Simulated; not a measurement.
# Parallel-momentum spread and resistance-area product of tunnelling through an 8 Å film of hypothetical Cd₂SbPSe₆

A tunnel barrier is often judged by one decay constant, but its resistance also depends on how many parallel momenta share the current. How fast does the decay grow away from the centre of the surface zone, what part of the zone conducts, and what resistance-area product follows? The first attempt at the conducting share contains an error, which a check exposes and a second attempt corrects.

The barrier is Cd₂SbPSe₆ in space group R3, a hypothetical compound made by putting Sb for half of the P in layered CdPSe₃. It was relaxed but not tested for stability, and serves here to test the model. The current runs along the normal of (001).

## From decay to conductance

For a parabolic conduction band with edge $E_c$, a state in the gap that decays along the normal obeys

$$E=E_c+\frac{\hbar^2k^2}{2m_\parallel}-\frac{\hbar^2\kappa^2}{2m_\perp},$$

so that

$$\kappa^2=\kappa_0^2+c\,k^2,\qquad \kappa_0^2=\frac{2m_\perp(E_c-E)}{\hbar^2},\qquad c=\frac{m_\perp}{m_\parallel}.$$

In vacuum $c=1$. More generally, near a minimum at the zone centre,

$$\kappa^2(\mathbf k)=\kappa_0^2+c_1k_1^2+c_2k_2^2,$$

with $k_1$ and $k_2$ along perpendicular principal axes.

Landauer's formula, with only the slowest state kept and its prefactor set to one, gives

$$\frac GA=G_0\int\frac{d^2k}{(2\pi)^2}\,e^{-2\kappa(\mathbf k)d},\qquad G_0=\frac{2e^2}{h}.$$

The surface zone has the area $(2\pi)^2/A$. With $T_0=e^{-2\kappa_0d}$, the conductance can therefore be written as

$$\frac GA=G_0\,\frac fA\,T_0,$$

where $f$ is the effective share of the zone that conducts.

| quantity | symbol | value | unit | origin |
| --- | --- | --- | --- | --- |
| energy above the valence edge | $E$ | 0.4100 | eV | computed [1] |
| decay constant at zero parallel momentum | $\kappa_0$ | 0.2244 | 1/Å | computed [1] |
| step of the mesh along the first reciprocal vector | $q_1$ | 0.1345 | 1/Å | computed [1] |
| decay constant one step along it | $\kappa_1$ | 0.3274 | 1/Å | computed [1] |
| step along the second reciprocal vector | $q_2$ | 0.1345 | 1/Å | computed [1] |
| decay constant one step along it | $\kappa_2$ | 0.3274 | 1/Å | computed [1] |
| area of the surface cell | $A$ | 39.38 | Å² | computed [1] |
| film thickness | $d$ | 8 | Å | chosen condition |

[1] Computed: unnamed code, PBE DFT, plane waves, PAW files; complex bands by layer matching along the plane's normal.

Constants: $G_0$ = 7.7481×10⁻⁵ S.

## Stiffness and central transmission

Along the first reciprocal vector,

$$c_1=\frac{\kappa_1^2-\kappa_0^2}{q_1^2}=\frac{0.3274^2-0.2244^2}{0.1345^2}=3.14.$$

Along the second,

$$c_2=\frac{\kappa_2^2-\kappa_0^2}{q_2^2}=\frac{0.3274^2-0.2244^2}{0.1345^2}=3.14.$$

These vectors are not perpendicular, but the threefold axis makes the quadratic term isotropic, so both directions measure the same $c$. At the centre,

$$T_0=\exp(-2\times0.2244\times8)=0.0276.$$

## The conducting share, first attempt

Every parallel momentum is fed with unit weight, and the zone supplies one channel per surface cell. The whole zone therefore counts, $f=1$, and

$$\frac GA=7.7481\times10^{-5}\times\frac{1.000}{39.38}\times10^{20}\times0.0276=5.43\times10^{12}\ \mathrm{S/m^2}.$$

The factor $10^{20}$ converts Å⁻² to m⁻².

This result does not contain the stiffness. It would be the same for a barrier whose decay rose steeply off the centre and for one whose decay did not rise at all; only the number of cells would matter. Yet one mesh step from the centre $\kappa$ is larger by 0.1030 Å⁻¹, which at 8 Å cuts the transmission to about a fifth of its central value.

The fault is that equal feeding was taken for equal transmission. States off the centre decay faster and add less, so the exponential must stay inside the integral.

## The share with the decay included

With $\rho^2=c_1k_1^2+c_2k_2^2$, the area element brings a factor $1/\sqrt{c_1c_2}$. If the quadratic law holds wherever the integrand matters, the limit can be moved to infinity:

$$\int_0^\infty\rho\,d\rho\,e^{-2d\sqrt{\kappa_0^2+\rho^2}}=\frac{\kappa_0}{2d}\left(1+\frac1{2\kappa_0d}\right)e^{-2\kappa_0d}.$$

The number of effective channels per area is then

$$n_{ch}=\frac{\kappa_0\left(1+\dfrac{1}{2\kappa_0d}\right)}{4\pi d\sqrt{c_1c_2}}.$$

The denominator is $100.5\times3.140=315.7$, and

$$n_{ch}=\frac{0.2244\left(1+\dfrac{1}{2\times0.2244\times8}\right)}{315.7}=9.089\times10^{-4}\ \text{Å}^{-2}.$$

The corrected share is

$$f=n_{ch}A=9.089\times10^{-4}\times39.38=0.0358.$$

The conductance and the resistance-area product follow:

$$\frac GA=7.7481\times10^{-5}\times9.089\times10^{-4}\times10^{20}\times0.0276=1.94\times10^{11}\ \mathrm{S/m^2},$$

$$RA=\frac{10^{12}}{1.94\times10^{11}}=5.15\ \Omega\,\mu\mathrm m^2,$$

where $10^{12}$ converts m² to µm². A barrier with the same $\kappa_0$ but the vacuum value $c=1$ would have

$$f_{vac}=0.0358\times\sqrt{3.14\times3.14}=0.112.$$

For small $k$, $\kappa\approx\kappa_0+ck^2/2\kappa_0$. The transmission thus falls by a factor $e$ at $k=\sqrt{\kappa_0/(cd)}$, here about 0.09 Å⁻¹. This radius is smaller than the mesh step from which $c$ was taken.

## The share from the computed map

The integral can also be replaced by a sum over the computed decay constants on an 8 × 8 mesh.

The slowest values on the 8 × 8 mesh of the surface zone, with the number of points that hold each (computed: unnamed code, PBE DFT, plane waves, PAW files; complex bands by layer matching along the plane's normal):

| κ (1/Å) | points | points × exp[−2(κ − κ₀)d] |
| --- | --- | --- |
| 0.2244 | 1 | 1.000 |
| 0.3274 | 6 | 1.155 |
| 0.3380 | 6 | 0.9745 |
| 0.3408 | 6 | 0.9318 |
| 0.3457 | 6 | 0.8615 |
| 0.3472 | 6 | 0.8411 |
| 0.3473 | 6 | 0.8398 |
| 0.3480 | 6 | 0.8304 |
| 0.3489 | 3 | 0.4093 |
| all others | 18 | 2.159 |

Each point has the weight $\exp[-2(\kappa-\kappa_0)d]$. Adding the last column and dividing by the 64 points gives $f_{ref}=0.156$.

| step | symbol | value | unit |
| --- | --- | --- | --- |
| stiffness along the first direction | $c_1$ | 3.14 | – |
| stiffness along the second | $c_2$ | 3.14 | – |
| effective channels per area | $n_{ch}$ | 9.089×10⁻⁴ | Å⁻² |
| share of the surface zone that conducts | $f$ | 0.0358 | – |
| transmission at the centre | $T_0$ | 0.0276 | – |
| conductance per area | $G/A$ | 1.94×10¹¹ | S/m² |
| resistance times area | $RA$ | 5.15 | Ω µm² |
| share for a vacuum-like barrier, c = 1, for contrast | $f_{vac}$ | 0.112 | – |
| share from the sum over the mesh | $f_{ref}$ | 0.156 | – |

| quantity | estimate | reference | unit | estimate less reference |
| --- | --- | --- | --- | --- |
| share of the zone that conducts; reference: sum over the computed map | 0.0358 | 0.156 (a) | – | −0.120 (−77 %) |
| conductance per area | 1.94×10¹¹ | 8.47×10¹¹ (a) | S/m² | −6.53×10¹¹ (−77 %) |

(a) Full calculation, as in [1].

## Why the small spot fails at this thickness

The reference takes the slowest PBE state at each mesh point; it is neither a sum over all decaying states nor a measurement. Its conductance uses the same $T_0$, $A$ and unit prefactor as the estimate, so the two comparisons are one test: that of the quadratic law across the zone.

The table shows where the law fails. The centre and its six neighbours have a summed weight of about 2.2, or about 0.034 of the zone, close to the model's share. The other 57 points add about 0.12, which is the size of the miss. Two steps from the centre the quadratic law would put $\kappa$ near 0.53 Å⁻¹, whereas the map levels off at roughly 0.34 to 0.37 Å⁻¹, presumably because other branches take over there. Each outer point transmits little, but there are many of them.

The coarse mesh cannot remove this result. The hexagon bounded by the six neighbours covers three mesh cells, less than 0.05 of the zone. If $\kappa$ rises steadily inside it, better sampling there can shift the share by only a few hundredths. The neighbours already lie close to the plateau, so the true curvature at the centre may exceed 3.14; that is a conjecture which a finer mesh would test. It would make the central spot smaller still.

A thicker film favours the spot. Doubling $d$ squares the weights of the outer points, whose mean is now about 0.14, and brings their share below 0.02. The spot's share only about halves. Counted with the slowest states alone, the two thus become comparable near 16 Å, and at three times the present thickness the spot leads. Further states in the outer zone would move this crossover to thicker films.

## Using the resistance-area product

The decay constant grows quickly over the first mesh step away from the centre and then hardly at all. At 8 Å most of the current is therefore spread over the outer zone. The map gives a conducting share of 0.156 and an $RA$ of about 1.2 Ω µm². These replace the values of the small spot, but they count one state per parallel momentum. At the centre the next states decay only slightly faster than the plateau. If the outer zone has similar states close behind its slowest one, they carry a comparable current. With the prefactor kept at one, every further state adds to the share and lowers $RA$. On this mesh, 0.156 is therefore a lower bound for the share and 1.2 Ω µm² an upper bound for $RA$ within the model.

Such a number can help to choose the number of layers in a tunnel junction. In the computed cell a layer takes roughly 7.7 Å, so one more layer with that spacing raises $RA$ by a factor of about thirty through the central transmission alone. An error of a factor of four, like that of the small spot, would then be tolerable for a first choice of layer number, but not for matching a junction to a circuit, where tens of per cent matter. Whether the map's own value is that close remains open, because of the uncounted states and the doubts that follow.

The absolute value has further doubts. The semilocal gap is too small: if the true gap were between half as large again and twice as large, with unchanged masses and the energy still at mid-gap, $\kappa_0$ would rise by 20 to 40 % and $T_0$ would fall by a factor of about two to four. Electrodes that feed only part of the zone would also raise $RA$, while the matching at the interfaces can move it either way. The spacing of the layers is uncertain too. PBE was used without a dispersion correction, and it lacks the long-range attraction that helps to hold such layers together, so they may stand too far apart. A closer stack would change the coupling between layers, and with it $\kappa_0$, the plateau and the thickness per layer; the net effect on $RA$ was not computed. Finally, 8 Å is about one layer, where a decay constant of the bulk is itself a rough guide. A design would need a structure relaxed with dispersion included, and then a transmission calculation with all states, the actual electrodes and a whole number of layers.

Wall times in the study that this comes from, which may hold more runs than are used here (PBE, Cd2SbPSe6, 10 atoms, cutoff 420 eV), all on 2 threads of Intel Xeon Platinum 8375C at 2.90GHz (Ice Lake), shared host:

| run | k-mesh | wall time |
| --- | --- | --- |
| cell relaxation | 4×4×4 | 98 s |
| SCF and transmission | 6×6×6 | 76 s |
